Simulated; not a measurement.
# Simulated STM of Cr(110)-(2x1)-F, longbridge site

What would an STM show on Cr(110)-(2x1)-F, longbridge site at several biases?

Program: an electronic-structure code. Level of theory: plane-wave DFT, PBE, built-in PAW, in the first sound run; inputs show where later runs differ. Results are calculated unless marked as measured.

### Step 1. The starting structure

The cell holds 9 atoms: 8 Cr and 1 F. Cell: a = 4.988 Å, b = 2.494 Å, c = 24.496 Å, α = 90.0°, β = 90.0°, γ = 70.5°. Vacuum lies along c.

### Step 2. Relaxing the slab

The structure is relaxed first, because levels and dipoles at a surface follow the positions of the outer atoms.

File input.yaml:

```yaml
crystal:
  lattice:
    - [4.9883063258, 0.0, 0.0]
    - [0.8313843876, 2.3515101531, 0.0]
    - [0.0, 0.0, 24.4956435497]
  atoms:
    - { symbol: Cr, position: [0.0, 0.0, 0.3470004772] }
    - { symbol: Cr, position: [0.5, 0.0, 0.3470004772] }
    - { symbol: Cr, position: [0.25, 0.5, 0.4301363836] }
    - { symbol: Cr, position: [0.75, 0.5, 0.4301363836] }
    - { symbol: Cr, position: [0.0, 0.0, 0.51327229] }
    - { symbol: Cr, position: [0.5, 0.0, 0.51327229] }
    - { symbol: Cr, position: [0.25, 0.5, 0.5964081964] }
    - { symbol: Cr, position: [0.75, 0.5, 0.5964081964] }
    - { symbol: F, position: [0.0, 0.0, 0.6529995228] }
kpoints:
  mp_grid: { grid: [6, 12, 1] }
hamiltonian:
  xc: pbe
scf:
  occupations: { method: fermi_dirac, width: 0.1 }
  convergence: { dr2_threshold: 1.0e-08 }
efield:
  axis: 3
  dipole_correction: true
  ramp_position: 0.97
  ramp_width: 0.06
relax:
  f_tol: 0.015
  max_steps: 90
  constraints: [{ sites: [0, 1, 2, 3] }]
output:
  write_potential: true
  write_density: true
  volumetric_format: npy
```

Started as:

```console
$ dft run input.yaml --threads 4 --pin off --max-ram 6144MiB --backend cpu --events-out ev --progress --plain --runs-dir out
```

Numbers of over 12 decimals in the logs are rounded to 6 here.

Log:

```text
Engine: dft, x86_64-unknown-linux-gnu
Pseudopotentials: kind: paw
Pseudopotential: Cr, paw, valence charge 14, recommended cutoff 420 eV (normal), Cr.paw
Pseudopotential: F, paw, valence charge 7, recommended cutoff 420 eV (normal), F.paw
Functional definition: PBE
  parameter kappa = 0.804
  parameter beta = 0.066725
  exchange = pbe_x(kappa = kappa, mu = beta*pi^2/3)
  correlation = pbe_c(beta = beta)
Crystal: 9 atoms, lattice volume = 287.335 Å³
Basis set: ecut = 420 eV, 5595 PW (Γ), exchange–correlation on 72×36×360 points (8 copies of the dense FFT grid, shifted against one another)
Bands: 72, of which v1, the nominal top of the filled ones, is band 60 counted from 1 (59 counted from 0)
Symmetry: 2 space group operations
Space group: P2 (ITA 3), of the structure as read, at distance tolerance 6.6e-5 Å
k-points: 38 of 72
Non-local potential: Cr, projectors of the file, l = 0: 3, l = 1: 2, l = 2: 3, l = 3: 1
Non-local potential: F, projectors of the file, l = 0: 2, l = 1: 2, l = 2: 1
PAW form: soft (Blöchl's): semilocal exchange-correlation on the pseudo side does not see the compensation charge
PAW one-centre angular grid: Cr, 590 points (default); XC on 64 Gauss nodes
PAW one-centre angular grid: F, 110 points (default); XC on 64 Gauss nodes
Initial density: superposition of atomic densities (neutral atoms: chi_scale 0, normalization atom), corrected by the library's trained network
Initial wavefunctions: pseudopotential atomic-orbital guess
Functional: x = pbe(κ = 0.804, μ = 0.219515), c = pbe(β = 0.066725)
SCF iter   1: F=—  HF=-27826.272667 eV  |F-HF|=—  |Δ(HF+E_count)|=         —  Δρ=1.35e-2  dr2=2.92e0  ethr=1.77e-3  p=-0.012 e·Å  D=-7.49e-3 V/Å  ΔV_dip=0.18 eV  dr2_dipole=3.89e-1  V_vac-E_F(+/−)=4.61/4.42 eV  ⟨swp⟩=8.1  Hψ=11632  notcnv=0
efield: sawtooth ramp at fractional position 0.9700 (set: `efield.ramp_position`, or a place that a band, a saddle search or an elastic batch's reference lends), width 0.0600; the density the first Hamiltonian is built on has a dipole p = -0.012 e·Å; the dipole correction subtracts the counter field D = -7.49e-3 V/Å, which shifts the + side's vacuum level by +0.18 eV against the − side's; the planar-averaged density in the ramp window peaks in size at 3.7e-5 e/Å³
preconditioner: auto → LDOS  [metal: Δε(μ)=0.006 eV  Ē_g=3.552 eV  σ=0.100 eV  W_gap=0.02  n_scr=48 (ndim 8)  ℏωp=15.9 eV  f_vac=0.587  D(μ)=9.79/eV (n_scr^D=52)  β→1.0]
SCF iter   2: F=—  HF=-27826.231613 eV  |F-HF|=—  |Δ(HF+E_count)|=   4.11e-2  Δρ=5.42e-3  dr2=2.30e-1  ethr=1.77e-3  p=-0.011 e·Å  D=-6.98e-3 V/Å  ΔV_dip=0.17 eV  dr2_dipole=5.62e-4  V_vac-E_F(+/−)=4.98/4.81 eV  ⟨swp⟩=2.0  Hψ=3373  notcnv=0
SCF iter   3: F=—  HF=-27826.218431 eV  |F-HF|=—  |Δ(HF+E_count)|=   1.32e-2  Δρ=2.60e-3  dr2=2.88e-2  ethr=1.93e-4  p=-0.009 e·Å  D=-5.63e-3 V/Å  ΔV_dip=0.14 eV  dr2_dipole=3.57e-3  V_vac-E_F(+/−)=4.96/4.82 eV  ⟨swp⟩=2.7  Hψ=4743  notcnv=0
SCF iter   4: F=—  HF=-27826.215102 eV  |F-HF|=—  |Δ(HF+E_count)|=   3.33e-3  Δρ=6.42e-4  dr2=1.23e-3  ethr=2.42e-5  p=-0.008 e·Å  D=-5.10e-3 V/Å  ΔV_dip=0.12 eV  dr2_dipole=6.38e-5  V_vac-E_F(+/−)=4.97/4.84 eV  ⟨swp⟩=2.6  Hψ=4616  notcnv=0
SCF iter   5: F=—  HF=-27826.215029 eV  |F-HF|=—  |Δ(HF+E_count)|=   7.26e-5  Δρ=1.98e-4  dr2=2.72e-4  ethr=1.03e-6  p=-0.007 e·Å  D=-4.62e-3 V/Å  ΔV_dip=0.11 eV  dr2_dipole=4.48e-5  V_vac-E_F(+/−)=4.98/4.86 eV  ⟨swp⟩=2.9  Hψ=4662  notcnv=0
SCF iter   6: F=—  HF=-27826.215082 eV  |F-HF|=—  |Δ(HF+E_count)|=   5.21e-5  Δρ=1.31e-4  dr2=1.12e-4  ethr=2.29e-7  p=-0.006 e·Å  D=-4.05e-3 V/Å  ΔV_dip=0.10 eV  dr2_dipole=1.78e-5  V_vac-E_F(+/−)=4.98/4.88 eV  ⟨swp⟩=2.1  Hψ=3712  notcnv=0
SCF iter   7: F=—  HF=-27826.215075 eV  |F-HF|=—  |Δ(HF+E_count)|=   6.11e-6  Δρ=5.89e-5  dr2=1.81e-5  ethr=9.45e-8  p=-0.006 e·Å  D=-3.66e-3 V/Å  ΔV_dip=0.09 eV  dr2_dipole=1.77e-6  V_vac-E_F(+/−)=4.98/4.89 eV  ⟨swp⟩=2.0  Hψ=3718  notcnv=0
SCF iter   8: F=—  HF=-27826.215038 eV  |F-HF|=—  |Δ(HF+E_count)|=   3.79e-5  Δρ=1.23e-5  dr2=9.08e-7  ethr=1.52e-8  p=-0.005 e·Å  D=-3.46e-3 V/Å  ΔV_dip=0.08 eV  dr2_dipole=9.62e-12  V_vac-E_F(+/−)=4.98/4.90 eV  ⟨swp⟩=2.1  Hψ=3829  notcnv=0
SCF iter   9: F=—  HF=-27826.215385 eV  |F-HF|=—  |Δ(HF+E_count)|=   3.47e-4  Δρ=5.84e-6  dr2=2.04e-7  ethr=7.63e-10  p=-0.005 e·Å  D=-3.42e-3 V/Å  ΔV_dip=0.08 eV  dr2_dipole=1.99e-8  V_vac-E_F(+/−)=4.98/4.90 eV  ⟨swp⟩=3.6  Hψ=6438  notcnv=0
SCF iter  10: F=—  HF=-27826.215385 eV  |F-HF|=—  |Δ(HF+E_count)|=   4.50e-7  Δρ=3.20e-6  dr2=5.53e-8  ethr=1.71e-10  p=-0.005 e·Å  D=-3.40e-3 V/Å  ΔV_dip=0.08 eV  dr2_dipole=6.75e-9  V_vac-E_F(+/−)=4.98/4.90 eV  ⟨swp⟩=2.6  Hψ=4427  notcnv=0
SCF iter  11: F=-27826.215385 eV  HF=-27826.215385 eV  |F-HF|=1.74e-8  |Δ(HF+E_count)|=   3.36e-8  Δρ=1.22e-6  dr2=7.48e-9  ethr=8.40e-12  p=-0.005 e·Å  D=-3.39e-3 V/Å  ΔV_dip=0.08 eV  dr2_dipole=1.59e-10  V_vac-E_F(+/−)=4.98/4.90 eV  ⟨swp⟩=8.3  Hψ=20812  notcnv=0
SCF 1 converged in 11 iterations: F = -27826.215385 eV  dr2 = 7.48e-9
  greatest PAW one-centre occupation: 1.000 electrons in one spin orbital (limit 2), on the Cr atom at site 3 (counted from 0), in its partial waves of l = 0
relax step   1: F+E_penalty+E_count = -27826.21538517 eV  Δ(F+E_penalty+E_count) = +0.000e0 eV  max|allowed force component| = 9.295e-1 eV/Å  Δτ_max = 0.0000 Å  (11 SCF iters, accepted)
Initial density: handed on by an earlier stage of this run
Initial wavefunctions: those handed on with the density
iter 1 solved again at ethr=1.34e-3 eV; its pass at ethr=3.10e-3 eV (dr2=1.59e0 eV) is discarded
SCF iter   1: F=—  HF=-27826.365801 eV  |F-HF|=—  |Δ(HF+E_count)|=         —  Δρ=1.39e-2  dr2=1.50e0  ethr=1.34e-3  p=-0.005 e·Å  D=-3.39e-3 V/Å  ΔV_dip=0.08 eV  dr2_dipole=1.51e-1  V_vac-E_F(+/−)=4.98/4.90 eV  ⟨swp⟩=1.3  Hψ=8589  notcnv=0
efield: sawtooth ramp at fractional position 0.9700 (set: `efield.ramp_position`, or a place that a band, a saddle search or an elastic batch's reference lends), width 0.0600; the density the first Hamiltonian is built on has a dipole p = -0.005 e·Å; the dipole correction subtracts the counter field D = -3.39e-3 V/Å, which shifts the + side's vacuum level by +0.08 eV against the − side's; the planar-averaged density in the ramp window peaks in size at 9.3e-6 e/Å³
preconditioner: auto → LDOS  [metal: Δε(μ)=0.005 eV  Ē_g=4.403 eV  σ=0.100 eV  W_gap=0.01  n_scr=48 (ndim 8)  ℏωp=16.2 eV  f_vac=0.590  D(μ)=9.94/eV (n_scr^D=52)  β→1.0]
[...]
SCF iter   9: F=—  HF=-27826.391328 eV  |F-HF|=—  |Δ(HF+E_count)|=   3.51e-7  Δρ=5.17e-6  dr2=1.44e-7  ethr=4.56e-10  p=-0.012 e·Å  D=-7.27e-3 V/Å  ΔV_dip=0.18 eV  dr2_dipole=2.04e-8  V_vac-E_F(+/−)=5.08/4.91 eV  ⟨swp⟩=2.3  Hψ=4040  notcnv=0
SCF iter  10: F=-27826.391328 eV  HF=-27826.391328 eV  |F-HF|=1.78e-8  |Δ(HF+E_count)|=   8.93e-9  Δρ=1.52e-6  dr2=6.06e-9  ethr=8.40e-12  p=-0.012 e·Å  D=-7.27e-3 V/Å  ΔV_dip=0.18 eV  dr2_dipole=2.45e-11  V_vac-E_F(+/−)=5.08/4.91 eV  ⟨swp⟩=8.9  Hψ=21696  notcnv=0
SCF 3 converged in 10 iterations: F = -27826.391328 eV  dr2 = 6.06e-9
relax step   3: F+E_penalty+E_count = -27826.39132816 eV  Δ(F+E_penalty+E_count) = -7.703e-2 eV  max|allowed force component| = 3.258e-1 eV/Å  Δτ_max = 0.0930 Å  (10 SCF iters, accepted)
[...]
relax step   4: F+E_penalty+E_count = -27826.43092992 eV  Δ(F+E_penalty+E_count) = -3.960e-2 eV  max|allowed force component| = 3.234e-1 eV/Å  Δτ_max = 0.0793 Å  (11 SCF iters, accepted)
[...]
relax step   5: F+E_penalty+E_count = -27826.44510554 eV  Δ(F+E_penalty+E_count) = -1.418e-2 eV  max|allowed force component| = 1.944e-1 eV/Å  Δτ_max = 0.0484 Å  (10 SCF iters, accepted)
[...]
relax step   6: F+E_penalty+E_count = -27826.44732534 eV  Δ(F+E_penalty+E_count) = -2.220e-3 eV  max|allowed force component| = 1.532e-2 eV/Å  Δτ_max = 0.0175 Å  (9 SCF iters, accepted)
SCF iter   1: F=—  HF=-27826.447106 eV  |F-HF|=—  |Δ(HF+E_count)|=         —  Δρ=3.24e-4  dr2=6.64e-4  ethr=3.27e-5  p=-0.003 e·Å  D=-2.16e-3 V/Å  ΔV_dip=0.05 eV  dr2_dipole=2.37e-5  V_vac-E_F(+/−)=4.96/4.91 eV  ⟨swp⟩=1.1  Hψ=3470  notcnv=0
efield: sawtooth ramp at fractional position 0.9700 (set: `efield.ramp_position`, or a place that a band, a saddle search or an elastic batch's reference lends), width 0.0600; the density the first Hamiltonian is built on has a dipole p = -0.003 e·Å; the dipole correction subtracts the counter field D = -2.16e-3 V/Å, which shifts the + side's vacuum level by +0.05 eV against the − side's; the planar-averaged density in the ramp window peaks in size at 7.5e-6 e/Å³
preconditioner: auto → LDOS  [metal: Δε(μ)=0.010 eV  Ē_g=4.422 eV  σ=0.100 eV  W_gap=0.03  n_scr=48 (ndim 8)  ℏωp=16.2 eV  f_vac=0.590  D(μ)=9.29/eV (n_scr^D=48)  β→1.0]
SCF iter   2: F=—  HF=-27826.447072 eV  |F-HF|=—  |Δ(HF+E_count)|=   3.38e-5  Δρ=1.46e-4  dr2=9.59e-5  ethr=5.58e-7  p=-0.003 e·Å  D=-1.99e-3 V/Å  ΔV_dip=0.05 eV  dr2_dipole=1.06e-5  V_vac-E_F(+/−)=4.95/4.91 eV  ⟨swp⟩=2.1  Hψ=3942  notcnv=0
SCF iter   3: F=—  HF=-27826.447024 eV  |F-HF|=—  |Δ(HF+E_count)|=   4.85e-5  Δρ=8.15e-5  dr2=2.28e-5  ethr=8.05e-8  p=-0.003 e·Å  D=-2.09e-3 V/Å  ΔV_dip=0.05 eV  dr2_dipole=1.97e-6  V_vac-E_F(+/−)=4.96/4.91 eV  ⟨swp⟩=2.1  Hψ=4995  notcnv=0
SCF iter   4: F=—  HF=-27826.447034 eV  |F-HF|=—  |Δ(HF+E_count)|=   9.90e-6  Δρ=2.18e-5  dr2=1.21e-6  ethr=1.91e-8  p=-0.003 e·Å  D=-2.07e-3 V/Å  ΔV_dip=0.05 eV  dr2_dipole=7.00e-11  V_vac-E_F(+/−)=4.96/4.91 eV  ⟨swp⟩=3.7  Hψ=6153  notcnv=0
SCF iter   5: F=—  HF=-27826.447366 eV  |F-HF|=—  |Δ(HF+E_count)|=   3.32e-4  Δρ=4.89e-6  dr2=6.51e-8  ethr=1.02e-9  p=-0.003 e·Å  D=-2.06e-3 V/Å  ΔV_dip=0.05 eV  dr2_dipole=4.81e-9  V_vac-E_F(+/−)=4.96/4.91 eV  ⟨swp⟩=2.3  Hψ=4221  notcnv=0
SCF iter   6: F=—  HF=-27826.447366 eV  |F-HF|=—  |Δ(HF+E_count)|=   1.96e-7  Δρ=1.80e-6  dr2=1.44e-8  ethr=8.40e-12  p=-0.003 e·Å  D=-2.06e-3 V/Å  ΔV_dip=0.05 eV  dr2_dipole=7.24e-10  V_vac-E_F(+/−)=4.96/4.91 eV  ⟨swp⟩=11.2  Hψ=20982  notcnv=0
SCF iter   7: F=-27826.447366 eV  HF=-27826.447366 eV  |F-HF|=1.21e-8  |Δ(HF+E_count)|=   2.19e-8  Δρ=5.88e-7  dr2=1.61e-9  ethr=8.40e-12  p=-0.003 e·Å  D=-2.06e-3 V/Å  ΔV_dip=0.05 eV  dr2_dipole=3.43e-11  V_vac-E_F(+/−)=4.96/4.91 eV  ⟨swp⟩=9.6  Hψ=17405  notcnv=0
SCF 7 converged in 7 iterations: F = -27826.447366 eV  dr2 = 1.61e-9
relax step   7: F+E_penalty+E_count = -27826.44736587 eV  Δ(F+E_penalty+E_count) = -4.053e-5 eV  max|allowed force component| = 1.537e-3 eV/Å  Δτ_max = 0.0030 Å  (7 SCF iters, accepted)
NSCF: frozen V_eff on 38 k-points
the band table was solved once a step of the walk had ended and its energy, with any forces and stress, was formed, with the checks that follow a solve (12008 applications of the Hamiltonian). They found nothing against the state; the energy, forces and stress were not computed again (output.eigenvalues in the input reference)
WARN: The output density's exchange-correlation potential varies sharply where the density is thin. Do not read a vacuum level from v_tot or v_xc, or from such a field of the output density. On a cell that repeats whose density bears no net charge and no dipole along the vacuum's axis use v_es (v_loc + v_h of the components); under efield.dipole_correction with no amplitude use v_es + v_field, which holds any externa [...]
SCF converged after 7 iterations
Free energy (F): -27826.447366 eV
Harris-Foulkes:  -27826.447366 eV  (|F-HF|=1.21e-8)
Internal energy: -27826.135382 eV  (E = F + TS)
E sigma→0 (E₀):  -27826.291374 eV
Entropy (-TS):   -0.311983 eV (-34.665 meV/atom)
Fermi energy:    3.390647 eV
Dipole field:    D = -0.002069 V/Å  (p = -0.003285 e·Å, saw-weighted, corrected)
Work function:   Φ+ = 4.9560 eV   Φ− = 4.9053 eV
Levels:          The Fermi level and band energies are counted from a zero that moves with the ramp; work functions are not
--- Per-component energies (eV) ---
  E_band       = -3010.513803
  E_kinetic    = 2946.231304
  E_local      = -202364.664820  (includes V_loc(G=0)·N_el)
  E_nonlocal   = 707.487076
  E_hartree    = 99604.837752
  E_xc         = -1194.011744
  E_vxc        = -1523.293522  (∫ρ·V_xc dr)
  E_paw        = -9762.437769  (= ΣΔE_a)
  E_vpaw       = -1985.830057  (= ΣTr[D̂ρ^β])
  E_aug_tail   = 0.005089  (compensation charges beyond the density's cutoff)
  E_efield     = 0.000003  (sawtooth field / dipole correction)
  E_vefield    = -0.114768  (∫n·V_field dr)
  E_ewald      = 82236.417726
  E_smearing   = -0.311983  (= −TS)
  E_closure    = -0.000000  (closes the sum)
  Σ components = -27826.447366   (vs F -27826.447366, Δ=0.00e0)
--- Forces (eV/Å), atoms counted from 1 ---
  atom   1  Cr     0.00000000     0.00000000     0.69536015
  atom   2  Cr     0.00000000     0.00000000     0.70860747
  atom   3  Cr    -0.04670476    -0.01983767    -0.70112656
  atom   4  Cr     0.04670476     0.01983767    -0.70112656
  atom   5  Cr     0.00000000     0.00000000    -0.00102205
  atom   6  Cr     0.00000000     0.00000000    -0.00135307
  atom   7  Cr    -0.00020825     0.00022954    -0.00042931
  atom   8  Cr     0.00020825    -0.00022954    -0.00042931
  atom   9  F      0.00000000     0.00000000     0.00153669
  max |Σ_I F_I| component: 1.74e-5 eV/Å
--- Band table (eV; the first three rows and the last of 38) ---
  k-point 0: bands = [... 56 lower, 2.5306, 2.7312, 3.4663, 3.7327, 3.9561, 4.0605, 4.1551, 4.2052, ... 8 higher]
  k-point 1: bands = [... 56 lower, 2.5544, 2.8076, 3.1417, 3.4030, 3.6028, 3.8260, 4.0011, 4.0700, ... 8 higher]
  k-point 2: bands = [... 56 lower, 2.3771, 2.6491, 2.7574, 3.0305, 3.2920, 3.5830, 3.7862, 3.9908, ... 8 higher]
  k-point 37: bands = [... 56 lower, 2.8464, 2.8663, 3.0327, 3.5712, 3.6944, 3.7259, 3.7621, 4.1079, ... 8 higher]
--- Relaxed structure (7 steps of the walk, 7 accepted, 0 SCFs on fresh bases) ---
  F+E_penalty+E_count = -27826.44736587 eV   max|allowed force component| = 1.537e-3 eV/Å
  atoms:
    - { symbol: Cr, position: [0.0, 0.0, 0.347000] }
    - { symbol: Cr, position: [0.500000, 0.0, 0.347000] }
    - { symbol: Cr, position: [0.25, 0.500000, 0.430136] }
    - { symbol: Cr, position: [0.75, 0.500000, 0.430136] }
    - { symbol: Cr, position: [0.0, 0.0, 0.512681] }
    - { symbol: Cr, position: [0.500000, 0.0, 0.510706] }
    - { symbol: Cr, position: [0.280653, 0.518621, 0.593407] }
    - { symbol: Cr, position: [0.719347, 0.481379, 0.593407] }
    - { symbol: F, position: [0.0, 0.0, 0.647470] }
```

The job ended after 92 s (4 threads of Intel Xeon Platinum 8488C (Sapphire Rapids), shared host; peak memory 1.1 GiB).

This run has no spin polarisation although its electron count is odd.

Relaxation path:

```
step  energy less that of the first step (eV)  largest force component (eV/Å)
   1                                   0.0000                          0.9295
   2                                  -0.0989                          0.7634
   3                                  -0.1759                          0.3258
   4                                  -0.2155                          0.3234
   5                                  -0.2297                          0.1944
   6                                  -0.2319                          0.0153
   7                                  -0.2320                          0.0015
```

Forces are held to the 2 operations that the run works with; a distortion that breaks them can't arise in this run.

The atoms that moved most (Å):

```
atom      dx      dy      dz  length
 Cr8  -0.168  -0.044  -0.074   0.189
 Cr7   0.168   0.044  -0.074   0.189
  F9   0.000   0.000  -0.135   0.135
 Cr6   0.000   0.000  -0.063   0.063
 Cr5   0.000   0.000  -0.014   0.014
```

The relaxed structure:

```cif
data_structure
_symmetry_space_group_name_H-M 'P 1'
_symmetry_Int_Tables_number 1
_cell_length_a 4.9883
_cell_length_b 2.4942
_cell_length_c 24.4956
_cell_angle_alpha 90.000
_cell_angle_beta 90.000
_cell_angle_gamma 70.529
_cell_volume 287.34
loop_
_atom_site_label
_atom_site_type_symbol
_atom_site_fract_x
_atom_site_fract_y
_atom_site_fract_z
_atom_site_occupancy
Cr1 Cr 0.00000 0.00000 0.34700 1
Cr2 Cr 0.50000 0.00000 0.34700 1
Cr3 Cr 0.25000 0.50000 0.43014 1
Cr4 Cr 0.75000 0.50000 0.43014 1
Cr5 Cr 0.00000 0.00000 0.51268 1
Cr6 Cr 0.50000 0.00000 0.51071 1
Cr7 Cr 0.28065 0.51862 0.59341 1
Cr8 Cr 0.71935 0.48138 0.59341 1
F9 F 0.00000 0.00000 0.64747 1
```

This step gave:

```yaml
energy_at_zero_smearing: -27826.2914 eV
work_function_upper_face: 4.956 eV
work_function_lower_face: 4.905 eV
dipole_along_the_normal: -0.003285 e·Å
step_between_the_vacuum_levels: 0.05067 eV
```

The relaxation took 7 steps and lowered the energy by 0.23 eV; the largest force on the free atoms ends at 0.0015 eV/Å.

The work function of the upper face is 4.96 eV.

(Continued in part 2 of 3.)

[Logs are printed without paths, hosts, clocks, repeated set-up lines and the standing remarks that a program may print on its own settings, such as how far it seeks lower states.]

[Hosts, paths, dates, database ids (printed as entryN), source tags and the programs' standing remarks are cut or masked in the printed files.]
